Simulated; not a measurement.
# InTe monolayer: optical mode 5 E'' single part against strain, fitted and tested on a withheld row

System: InTe monolayer, 2 In and 2 Te in the cell. From the study “InTe monolayer under uniaxial strain along a, the zigzag direction, with the width clamped”.

Method: DFT PBE, scalar-relativistic, plane waves, PAW; PAW set soft_1. Settings shared by all rows: cutoff 420 eV, 9×9×1 k-mesh. The width is clamped, so the contraction across the strain that a free sheet shows is left out. These are harmonic frequencies at zero temperature: anharmonic shifts, linewidths and thermal expansion are left out. Spin-orbit coupling is left out, which can matter for the heavy elements here. The starting cell was built on a prototype and not taken from a measurement. Only the zone centre was solved, so an instability at another wavevector cannot show here. In a sheet the LO-TO splitting vanishes at the zone centre, so no such term is missing here.

Optical modes are counted from below at rest and tracked from member to member by their patterns, and modes that stay within 0.3 cm⁻¹ of each other stand once; the cell is clamped and the atoms are relaxed.

Results; the value marked ? is withheld:

```csv
strain (%),optical mode 5 E'' single part (cm⁻¹)
-3,132.53
-2,131.82
-1,131.13
0,130.47
1,129.79
2,129.12
3,?
4,127.74
5,127.00
```

Q: What optical mode 5 E'' single part should the row at strain = 3 % hold? Fit a suitable law to the other rows.

**Law.** A mode that keeps its pattern shifts smoothly with strain, linearly at first; a cubic holds the slope and its change. In symbols, ω = c0 + c1 x + c2 x² + c3 x³, x in %, with optical mode 5 E'' single part in cm⁻¹.

**Fit.** Least squares on 8 rows gives c0 = 130.461, c1 = -0.66839, c2 = 0.002634 and c3 = -0.0014665.

```csv
strain (%),computed,fit,computed − fit
-3,132.53,132.529,0.001
-2,131.82,131.820,0.000
-1,131.13,131.133,-0.003
0,130.47,130.461,0.009
1,129.79,129.794,-0.004
2,129.12,129.123,-0.003
4,127.74,127.736,0.004
5,127.00,127.002,-0.002
```

At zero strain the mode shifts by -0.668 cm⁻¹, or -0.512 %, for each percent of strain.

**Prediction.** At strain = 3 % the law predicts 128.440 cm⁻¹. The computed value is 128.44 cm⁻¹, within one unit of its last digit of the prediction. The row lies between fitted rows, so this is an interpolation. The miss is of the size of the rounding of the printed values.

Wall times in the study that this comes from, which may hold more runs than are used here (PBE, InTe, 4 atoms, k-mesh 9×9×1, cutoff 420 eV), all on 4 threads of Intel Xeon Platinum 8488C (Sapphire Rapids), shared host:

| run | runs | wall time |
| --- | --- | --- |
| cell relaxation | 2 | 13 to 34 s each |
| DFPT phonons | 9 | 94 s to 2.2 min each |
| relaxation of atoms | 8 | 31 to 41 s each |

[Logs are printed without paths, hosts, clocks, repeated set-up lines and the standing remarks that a program may print on its own settings, such as how far it seeks lower states.]

[Hosts, paths, dates, database ids (printed as entryN), source tags and the programs' standing remarks are cut or masked in the printed files.]
